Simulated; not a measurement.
# A defect in a wire: (4,0) BN nanotube, vacancy of one N

Aim: how much does this defect scatter, and at which energies?

Program: an electronic-structure code. Level of theory: DFT PBE, plane waves, PAW; relaxation of a wire's period, in the first sound run; inputs show where later runs differ. Results are calculated unless marked as measured.

Report form: the programs' logs are mostly left out.

### 1. Starting point

The cell holds 16 atoms: 8 B and 8 N. Cell: a = 9.998 Å, b = 9.998 Å, c = 4.350 Å, α = 90.0°, β = 90.0°, γ = 90.0°. Vacuum lies along a and b. The structure's axis is c.

As a file:

```cif
data_structure
_symmetry_space_group_name_H-M 'P 1'
_symmetry_Int_Tables_number 1
_cell_length_a 9.9980
_cell_length_b 9.9980
_cell_length_c 4.3500
_cell_angle_alpha 90.000
_cell_angle_beta 90.000
_cell_angle_gamma 90.000
_cell_volume 434.83
loop_
_atom_site_label
_atom_site_type_symbol
_atom_site_fract_x
_atom_site_fract_y
_atom_site_fract_z
_atom_site_occupancy
B1 B 0.34007 0.49999 0.00000 1
B2 B 0.49999 0.65990 0.00000 1
B3 B 0.49999 0.34007 0.00000 1
B4 B 0.65990 0.49999 0.00000 1
N5 N 0.34007 0.49999 0.33333 1
N6 N 0.49999 0.65990 0.33333 1
N7 N 0.49999 0.34007 0.33333 1
N8 N 0.65990 0.49999 0.33333 1
B9 B 0.38691 0.61306 0.50000 1
B10 B 0.38691 0.38691 0.50000 1
B11 B 0.61306 0.61306 0.50000 1
B12 B 0.61306 0.38691 0.50000 1
N13 N 0.38691 0.61306 0.83333 1
N14 N 0.38691 0.38691 0.83333 1
N15 N 0.61306 0.61306 0.83333 1
N16 N 0.61306 0.38691 0.83333 1
```

### 2. Relaxing the period

Band widths follow the bond lengths, so the wire is relaxed first. The atoms and the third cell vector are free; the box across stays fixed as vacuum. A Fermi-Dirac smearing is set since the result may be a metal. The pressure printed is a third of the stress's trace over the whole box, vacuum included; only the stress along the axis is relaxed.

Input file input.yaml:

```yaml
crystal:
  lattice:
    - [9.998, 0.0, 0.0]
    - [0.0, 9.998, 0.0]
    - [0.0, 0.0, 4.35]
  atoms:
    - { symbol: B, position: [0.340068014, 0.499985377, 0.0] }
    - { symbol: B, position: [0.499985377, 0.65990274, 0.0] }
    - { symbol: B, position: [0.499985377, 0.340068014, 0.0] }
    - { symbol: B, position: [0.65990274, 0.499985377, 0.0] }
    - { symbol: "N", position: [0.340068014, 0.499985377, 0.333333333] }
    - { symbol: "N", position: [0.499985377, 0.65990274, 0.333333333] }
    - { symbol: "N", position: [0.499985377, 0.340068014, 0.333333333] }
    - { symbol: "N", position: [0.65990274, 0.499985377, 0.333333333] }
    - { symbol: B, position: [0.386906725, 0.613064029, 0.5] }
    - { symbol: B, position: [0.386906725, 0.386906725, 0.5] }
    - { symbol: B, position: [0.613064029, 0.613064029, 0.5] }
    - { symbol: B, position: [0.613064029, 0.386906725, 0.5] }
    - { symbol: "N", position: [0.386906725, 0.613064029, 0.833333333] }
    - { symbol: "N", position: [0.386906725, 0.386906725, 0.833333333] }
    - { symbol: "N", position: [0.613064029, 0.613064029, 0.833333333] }
    - { symbol: "N", position: [0.613064029, 0.386906725, 0.833333333] }
kpoints:
  mp_grid: { grid: [1, 1, 19] }
scf:
  occupations: { method: fermi_dirac, width: 0.05 }
hamiltonian:
  xc: pbe
relax:
  cell: { fix: [a, b, alpha, beta, gamma] }
  max_steps: 60
```

Run with:

```sh
dft run input.yaml --threads 4 --pin off --max-ram 16384MiB --backend cpu --events-out ev --progress --plain --runs-dir out
```

Run time: 31 s. Hardware: 4 threads of Arm Neoverse V2, shared host; peak memory 0.79 GiB.

Relaxation path:

| step | energy less that of the first step (eV) | largest force component (eV/Å) | pressure (GPa) | volume (Å³) |
| --- | --- | --- | --- | --- |
| 1 | 0.0000 | 4.5516 | 6.56 | 434.83 |
| 2 | -2.8345 | 1.4729 | 2.08 | 428.81 |
| 3 | -3.1846 | 0.1611 | 0.39 | 426.96 |
| 4 | -3.1937 | 0.0970 | 0.05 | 426.77 |
| 5 | -3.1944 | 0.0887 | 0.08 | 426.69 |
| 6 | -3.1953 | 0.0014 | 0.00 | 426.69 |
| 7* | -3.1870 | 0.0013 | -0.02 | 426.69 |
| 8 | -3.1872 | 0.0006 | 0.01 | 426.54 |
| 9* | -3.1870 | 0.0006 | 0.01 | 426.54 |

Relaxation steps marked * repeat the geometry before them on a plane-wave basis chosen anew for their cell, so energy and pressure can jump there.

Forces are held to the 8 operations that the run works with; a distortion that breaks them can't arise in this run.

| cell as run | before | after | change |
| --- | --- | --- | --- |
| c (Å) | 4.350 | 4.267 | -1.9 % |

The atoms that moved most (Å, along periodic axes as changes of fractional coordinates times the final cell, across vacuum about the mean position):

| atom | dx | dy | dz | length |
| --- | --- | --- | --- | --- |
| N15 | 0.131 | 0.131 | 0.004 | 0.185 |
| N13 | -0.131 | 0.131 | 0.004 | 0.185 |
| N16 | 0.131 | -0.131 | 0.004 | 0.185 |
| N14 | -0.131 | -0.131 | 0.004 | 0.185 |
| N6 | 0.000 | 0.185 | 0.004 | 0.185 |
| N8 | 0.185 | 0.000 | 0.004 | 0.185 |
| N5 | -0.185 | 0.000 | 0.004 | 0.185 |
| N7 | 0.000 | -0.185 | 0.004 | 0.185 |

The relaxed structure:

```cif
data_structure
_symmetry_space_group_name_H-M 'P 1'
_symmetry_Int_Tables_number 1
_cell_length_a 9.9980
_cell_length_b 9.9980
_cell_length_c 4.2671
_cell_angle_alpha 90.000
_cell_angle_beta 90.000
_cell_angle_gamma 90.000
_cell_volume 426.54
loop_
_atom_site_label
_atom_site_type_symbol
_atom_site_fract_x
_atom_site_fract_y
_atom_site_fract_z
_atom_site_occupancy
B1 B 0.33721 0.49999 0.99907 1
B2 B 0.49999 0.66276 0.99907 1
B3 B 0.49999 0.33721 0.99907 1
B4 B 0.66276 0.49999 0.99907 1
N5 N 0.32158 0.49999 0.33425 1
N6 N 0.49999 0.67839 0.33425 1
N7 N 0.49999 0.32158 0.33425 1
N8 N 0.67839 0.49999 0.33425 1
B9 B 0.38487 0.61510 0.49910 1
B10 B 0.38487 0.38487 0.49910 1
B11 B 0.61510 0.61510 0.49910 1
B12 B 0.61510 0.38487 0.49910 1
N13 N 0.37382 0.62615 0.83425 1
N14 N 0.37382 0.37382 0.83425 1
N15 N 0.62615 0.62615 0.83425 1
N16 N 0.62615 0.37382 0.83425 1
```

Numbers from this step:

```
cell length along the wire : 4.267 Å
```

The cell's length comes to 4.267 Å with spin left out.

### 3. Bands of the perfect wire

This step: DFT PBE, plane waves, PAW; channels and complex bands of a perfect wire.

At the relaxed period the Bloch states of the perfect wire are found at each energy: those that move forward count the open channels, and those that decay describe how a disturbance dies away inside the wire itself. An energy step of 0.035 eV is under the 0.039 eV that the program asks for its thermal average at 300 K.

Input file input.yaml:

```yaml
crystal:
  lattice:
    - [9.998, 0.0, 0.0]
    - [0.0, 9.998, 0.0]
    - [0.0, 0.0, 4.2670888828]
  atoms:
    - { symbol: B, position: [0.337208561, 0.499985377, 0.999065636] }
    - { symbol: B, position: [0.499985377, 0.662762193, 0.999065636] }
    - { symbol: B, position: [0.499985377, 0.337208561, 0.999065636] }
    - { symbol: B, position: [0.662762193, 0.499985377, 0.999065636] }
    - { symbol: "N", position: [0.32158318, 0.499985377, 0.334248984] }
    - { symbol: "N", position: [0.499985377, 0.678387574, 0.334248984] }
    - { symbol: "N", position: [0.499985377, 0.32158318, 0.334248984] }
    - { symbol: "N", position: [0.678387574, 0.499985377, 0.334248984] }
    - { symbol: B, position: [0.384873307, 0.615097447, 0.499103858] }
    - { symbol: B, position: [0.384873307, 0.384873307, 0.499103858] }
    - { symbol: B, position: [0.615097447, 0.615097447, 0.499103858] }
    - { symbol: B, position: [0.615097447, 0.384873307, 0.499103858] }
    - { symbol: "N", position: [0.37382429, 0.626146464, 0.834248188] }
    - { symbol: "N", position: [0.37382429, 0.37382429, 0.834248188] }
    - { symbol: "N", position: [0.626146464, 0.626146464, 0.834248188] }
    - { symbol: "N", position: [0.626146464, 0.37382429, 0.834248188] }
kpoints:
  mp_grid: { grid: [1, 1, 19] }
scf:
  occupations: { method: fermi_dirac, width: 0.05 }
hamiltonian:
  xc: pbe
output:
  transmission:
    e_range: [-1.26, 1.26]
    de: 0.035
    kmesh: [1, 1]
    reduced_basis: true
    leads: [[0, 0]]
basis:
  ecutwfc: "350 eV"
```

It took 11 min on 4 threads; peak memory 5 GiB.

This step gave:

```
channels at the energy nearest the Fermi level, one spin        : 0
conductance of the lead as this run defines it                  : 1.35e-15 G₀
slowest decay in the lead at the energy nearest the Fermi level : 0.3334 Å⁻¹
band gap on the path through both edges                         : 1.830 eV
```

The open channels of the lead, one spin by energy, zero at the Fermi level:

| energy (eV) | open channels of the lead, one spin |
| --- | --- |
| -1.190 | 2 |
| -1.085 | 4 |
| -1.015 | 2 |
| -0.910 | 0 |
| -0.805 | 0 |
| -0.700 | 0 |
| -0.595 | 0 |
| -0.490 | 0 |
| -0.385 | 0 |
| -0.315 | 0 |
| -0.210 | 0 |
| -0.105 | 0 |
| 0.000 | 0 |
| 0.105 | 0 |
| 0.210 | 0 |
| 0.315 | 0 |
| 0.385 | 0 |
| 0.490 | 0 |
| 0.595 | 0 |
| 0.700 | 0 |
| 0.805 | 0 |
| 0.910 | 1 |
| 1.015 | 1 |
| 1.085 | 1 |
| 1.190 | 1 |

The slowest values at each energy, most degenerate partners merged, listed up to 1.5 1/Å. Table of Im kz of the slowest decaying states by energy, zero at the Fermi level:

| energy (eV) | decay 1 (Å⁻¹) | decay 2 (Å⁻¹) | decay 3 (Å⁻¹) | decay 4 (Å⁻¹) |
| --- | --- | --- | --- | --- |
| -1.190 | 0.303 | 0.323 | 0.346 | 0.357 |
| -1.085 | 0.319 | 0.364 | 0.373 | 0.462 |
| -1.015 | 0.117 | 0.328 | 0.365 | 0.383 |
| -0.910 | 0.184 | 0.215 | 0.230 | 0.342 |
| -0.805 | 0.231 | 0.354 | 0.368 | 0.399 |
| -0.700 | 0.268 | 0.366 | 0.368 | 0.422 |
| -0.595 | 0.299 | 0.366 | 0.377 | 0.433 |
| -0.490 | 0.326 | 0.364 | 0.388 | 0.444 |
| -0.385 | 0.350 | 0.360 | 0.398 | 0.453 |
| -0.315 | 0.357 | 0.365 | 0.404 | 0.459 |
| -0.210 | 0.351 | 0.385 | 0.413 | 0.468 |
| -0.105 | 0.343 | 0.403 | 0.422 | 0.476 |
| 0.000 | 0.333 | 0.420 | 0.430 | 0.483 |
| 0.105 | 0.322 | 0.436 | 0.438 | 0.490 |
| 0.210 | 0.307 | 0.445 | 0.451 | 0.497 |
| 0.315 | 0.290 | 0.452 | 0.465 | 0.503 |
| 0.385 | 0.276 | 0.456 | 0.473 | 0.507 |
| 0.490 | 0.252 | 0.462 | 0.486 | 0.512 |
| 0.595 | 0.221 | 0.468 | 0.498 | 0.517 |
| 0.700 | 0.181 | 0.473 | 0.509 | 0.522 |
| 0.805 | 0.124 | 0.478 | 0.520 | 0.526 |
| 0.910 | 0.483 | 0.530 | 0.530 | 0.559 |
| 1.015 | 0.487 | 0.533 | 0.541 | 0.562 |
| 1.085 | 0.490 | 0.536 | 0.547 | 0.563 |
| 1.190 | 0.494 | 0.539 | 0.558 | 0.565 |

By hand: a barrier of this wire, of length L, would pass T ∝ exp(−2κL) at this energy; with κ = 0.333 Å⁻¹ one decade takes ln 10 / (2κ) = 3.45 Å.

At the computed energy nearest the Fermi level there are 0 channels a spin, and the thermal average gives 1.4e-15 G₀; the gap is 1.83 eV.

### 4. Relaxation of the scattering region

This step: DFT PBE, plane waves, PAW; relaxation of a junction in a wire, ends held.

System of this step: (4,0) BN nanotube, vacancy of one N. The cell holds 111 atoms: 56 B and 55 N. Cell: a = 9.998 Å, b = 9.998 Å, c = 29.870 Å, α = 90.0°, β = 90.0°, γ = 90.0°. Regions: held atoms, 64 atoms (32 B and 32 N); free atoms, 47 atoms (24 B and 23 N). Vacuum lies along a and b. The structure's axis is c.

47 atoms at the defect are free to relax, while 64 stay where the perfect wire has them, so that the ends still repeat as a lead. The cutoff is set under the files' recommended one to save time.

Input file input.yaml:

```yaml
crystal:
  lattice:
    - [9.998, 0.0, 0.0]
    - [0.0, 9.998, 0.0]
    - [0.0, 0.0, 29.8696221793]
  atoms:
    - { symbol: B, position: [0.337208561, 0.499985377, 0.999866519] }
    - { symbol: B, position: [0.499985377, 0.662762193, 0.999866519] }
    - { symbol: B, position: [0.499985377, 0.337208561, 0.999866519] }
    - { symbol: B, position: [0.662762193, 0.499985377, 0.999866519] }
    - { symbol: "N", position: [0.32158318, 0.499985377, 0.047749855] }
    - { symbol: "N", position: [0.499985377, 0.678387574, 0.047749855] }
    - { symbol: "N", position: [0.499985377, 0.32158318, 0.047749855] }
    - { symbol: "N", position: [0.678387574, 0.499985377, 0.047749855] }
    - { symbol: B, position: [0.384873307, 0.615097447, 0.071300551] }
    - { symbol: B, position: [0.384873307, 0.384873307, 0.071300551] }
    - { symbol: B, position: [0.615097447, 0.615097447, 0.071300551] }
    - { symbol: B, position: [0.615097447, 0.384873307, 0.071300551] }
    - { symbol: "N", position: [0.37382429, 0.626146464, 0.119178313] }
    - { symbol: "N", position: [0.37382429, 0.37382429, 0.119178313] }
    - { symbol: "N", position: [0.626146464, 0.626146464, 0.119178313] }
    - { symbol: "N", position: [0.626146464, 0.37382429, 0.119178313] }
    - { symbol: B, position: [0.337208561, 0.499985377, 0.142723662] }
    - { symbol: B, position: [0.499985377, 0.662762193, 0.142723662] }
    - { symbol: B, position: [0.499985377, 0.337208561, 0.142723662] }
    - { symbol: B, position: [0.662762193, 0.499985377, 0.142723662] }
    - { symbol: "N", position: [0.32158318, 0.499985377, 0.190606998] }
    - { symbol: "N", position: [0.499985377, 0.678387574, 0.190606998] }
    - { symbol: "N", position: [0.499985377, 0.32158318, 0.190606998] }
    - { symbol: "N", position: [0.678387574, 0.499985377, 0.190606998] }
    - { symbol: B, position: [0.384873307, 0.615097447, 0.214157694] }
    - { symbol: B, position: [0.384873307, 0.384873307, 0.214157694] }
    - { symbol: B, position: [0.615097447, 0.615097447, 0.214157694] }
    - { symbol: B, position: [0.615097447, 0.384873307, 0.214157694] }
    - { symbol: "N", position: [0.37382429, 0.626146464, 0.262035455] }
    - { symbol: "N", position: [0.37382429, 0.37382429, 0.262035455] }
    - { symbol: "N", position: [0.626146464, 0.626146464, 0.262035455] }
    - { symbol: "N", position: [0.626146464, 0.37382429, 0.262035455] }
    - { symbol: B, position: [0.337208561, 0.499985377, 0.285580805] }
    - { symbol: B, position: [0.499985377, 0.662762193, 0.285580805] }
    - { symbol: B, position: [0.499985377, 0.337208561, 0.285580805] }
    - { symbol: B, position: [0.662762193, 0.499985377, 0.285580805] }
    - { symbol: "N", position: [0.32158318, 0.499985377, 0.333464141] }
    - { symbol: "N", position: [0.499985377, 0.678387574, 0.333464141] }
    - { symbol: "N", position: [0.499985377, 0.32158318, 0.333464141] }
    - { symbol: "N", position: [0.678387574, 0.499985377, 0.333464141] }
    - { symbol: B, position: [0.384873307, 0.615097447, 0.357014837] }
    - { symbol: B, position: [0.384873307, 0.384873307, 0.357014837] }
    - { symbol: B, position: [0.615097447, 0.615097447, 0.357014837] }
    - { symbol: B, position: [0.615097447, 0.384873307, 0.357014837] }
    - { symbol: "N", position: [0.37382429, 0.626146464, 0.404892598] }
    - { symbol: "N", position: [0.37382429, 0.37382429, 0.404892598] }
    - { symbol: "N", position: [0.626146464, 0.626146464, 0.404892598] }
    - { symbol: "N", position: [0.626146464, 0.37382429, 0.404892598] }
    - { symbol: B, position: [0.337208561, 0.499985377, 0.428437948] }
    - { symbol: B, position: [0.499985377, 0.662762193, 0.428437948] }
    - { symbol: B, position: [0.499985377, 0.337208561, 0.428437948] }
    - { symbol: B, position: [0.662762193, 0.499985377, 0.428437948] }
    - { symbol: "N", position: [0.32158318, 0.499985377, 0.476321283] }
    - { symbol: "N", position: [0.499985377, 0.678387574, 0.476321283] }
    - { symbol: "N", position: [0.499985377, 0.32158318, 0.476321283] }
    - { symbol: "N", position: [0.678387574, 0.499985377, 0.476321283] }
    - { symbol: B, position: [0.384873307, 0.615097447, 0.49987198] }
    - { symbol: B, position: [0.384873307, 0.384873307, 0.49987198] }
    - { symbol: B, position: [0.615097447, 0.615097447, 0.49987198] }
    - { symbol: B, position: [0.615097447, 0.384873307, 0.49987198] }
    - { symbol: "N", position: [0.37382429, 0.37382429, 0.547749741] }
    - { symbol: "N", position: [0.626146464, 0.626146464, 0.547749741] }
    - { symbol: "N", position: [0.626146464, 0.37382429, 0.547749741] }
    - { symbol: B, position: [0.340209161, 0.504986377, 0.571295091], spin: 0.6 }
    - { symbol: B, position: [0.499985377, 0.662762193, 0.571295091] }
    - { symbol: B, position: [0.499985377, 0.337208561, 0.571295091] }
    - { symbol: B, position: [0.662762193, 0.499985377, 0.571295091] }
    - { symbol: "N", position: [0.32158318, 0.499985377, 0.619178426] }
    - { symbol: "N", position: [0.499985377, 0.678387574, 0.619178426] }
    - { symbol: "N", position: [0.499985377, 0.32158318, 0.619178426] }
    - { symbol: "N", position: [0.678387574, 0.499985377, 0.619178426] }
    - { symbol: B, position: [0.384873307, 0.615097447, 0.642729123] }
    - { symbol: B, position: [0.384873307, 0.384873307, 0.642729123] }
    - { symbol: B, position: [0.615097447, 0.615097447, 0.642729123] }
    - { symbol: B, position: [0.615097447, 0.384873307, 0.642729123] }
    - { symbol: "N", position: [0.37382429, 0.626146464, 0.690606884] }
    - { symbol: "N", position: [0.37382429, 0.37382429, 0.690606884] }
    - { symbol: "N", position: [0.626146464, 0.626146464, 0.690606884] }
    - { symbol: "N", position: [0.626146464, 0.37382429, 0.690606884] }
    - { symbol: B, position: [0.337208561, 0.499985377, 0.714152234] }
    - { symbol: B, position: [0.499985377, 0.662762193, 0.714152234] }
    - { symbol: B, position: [0.499985377, 0.337208561, 0.714152234] }
    - { symbol: B, position: [0.662762193, 0.499985377, 0.714152234] }
    - { symbol: "N", position: [0.32158318, 0.499985377, 0.762035569] }
    - { symbol: "N", position: [0.499985377, 0.678387574, 0.762035569] }
    - { symbol: "N", position: [0.499985377, 0.32158318, 0.762035569] }
    - { symbol: "N", position: [0.678387574, 0.499985377, 0.762035569] }
    - { symbol: B, position: [0.384873307, 0.615097447, 0.785586265] }
    - { symbol: B, position: [0.384873307, 0.384873307, 0.785586265] }
    - { symbol: B, position: [0.615097447, 0.615097447, 0.785586265] }
    - { symbol: B, position: [0.615097447, 0.384873307, 0.785586265] }
    - { symbol: "N", position: [0.37382429, 0.626146464, 0.833464027] }
    - { symbol: "N", position: [0.37382429, 0.37382429, 0.833464027] }
    - { symbol: "N", position: [0.626146464, 0.626146464, 0.833464027] }
    - { symbol: "N", position: [0.626146464, 0.37382429, 0.833464027] }
    - { symbol: B, position: [0.337208561, 0.499985377, 0.857009377] }
    - { symbol: B, position: [0.499985377, 0.662762193, 0.857009377] }
    - { symbol: B, position: [0.499985377, 0.337208561, 0.857009377] }
    - { symbol: B, position: [0.662762193, 0.499985377, 0.857009377] }
    - { symbol: "N", position: [0.32158318, 0.499985377, 0.904892712] }
    - { symbol: "N", position: [0.499985377, 0.678387574, 0.904892712] }
    - { symbol: "N", position: [0.499985377, 0.32158318, 0.904892712] }
    - { symbol: "N", position: [0.678387574, 0.499985377, 0.904892712] }
    - { symbol: B, position: [0.384873307, 0.615097447, 0.928443408] }
    - { symbol: B, position: [0.384873307, 0.384873307, 0.928443408] }
    - { symbol: B, position: [0.615097447, 0.615097447, 0.928443408] }
    - { symbol: B, position: [0.615097447, 0.384873307, 0.928443408] }
    - { symbol: "N", position: [0.37382429, 0.626146464, 0.97632117] }
    - { symbol: "N", position: [0.37382429, 0.37382429, 0.97632117] }
    - { symbol: "N", position: [0.626146464, 0.626146464, 0.97632117] }
    - { symbol: "N", position: [0.626146464, 0.37382429, 0.97632117] }
magnetization:
  spin_polarized: true
kpoints:
  mp_grid: { grid: [1, 1, 1] }
scf:
  occupations: { method: fermi_dirac, width: 0.1 }
hamiltonian:
  xc: pbe
relax:
  constraints:
    - { sites: [0, 1, 2, 3, 4, 5, 6, 7, 8, 9, 10, 11, 12, 13, 14, 15, 16, 17, 18, 19, 20, 21, 22, 23, 24, 25, 26, 27, 28, 29, 30, 31, 79, 80, 81, 82, 83, 84, 85, 86, 87, 88, 89, 90, 91, 92, 93, 94, 95, 96, 97, 98, 99, 100, 101, 102, 103, 104, 105, 106, 107, 108, 109, 110] }
  f_tol: 0.06
  max_steps: 35
basis:
  ecutwfc: "350 eV"
```

Elapsed: 3.6 min, on 4 threads; peak memory 3.9 GiB; 14 min of CPU time.

The steps of the relaxation:

| step | energy less that of the first step (eV) | largest force component (eV/Å) |
| --- | --- | --- |
| 1 | 0.0000 | 1.9882 |
| 2 | -0.5734 | 0.9528 |
| 3 | -0.6932 | 0.2914 |
| 4 | -0.7064 | 0.0843 |
| 5 | -0.7073 | 0.0172 |

The atoms that moved most (Å):

| atom | dx | dy | dz | length |
| --- | --- | --- | --- | --- |
| B65 | 0.029 | -0.292 | -0.018 | 0.294 |
| B64 | 0.264 | -0.072 | -0.023 | 0.275 |
| B57 | 0.145 | -0.155 | 0.045 | 0.217 |
| N63 | 0.141 | -0.141 | 0.001 | 0.200 |
| N61 | 0.166 | -0.013 | -0.015 | 0.167 |
| N62 | 0.015 | -0.164 | -0.014 | 0.166 |
| B67 | 0.065 | -0.134 | 0.019 | 0.150 |
| B66 | 0.134 | -0.065 | 0.019 | 0.150 |

This step gave:

- energy at zero smearing: -29925.3549 eV

The largest force component on a free atom ends at 0.017 eV/Å, under the limit of 0.06. 

(Part 1 of 2 ends here.)

[Logs are printed without paths, hosts, clocks, repeated set-up lines and the standing remarks that a program may print on its own settings, such as how far it seeks lower states.]

[Hosts, paths, dates, database ids (printed as entryN), source tags and the programs' standing remarks are cut or masked in the printed files.]
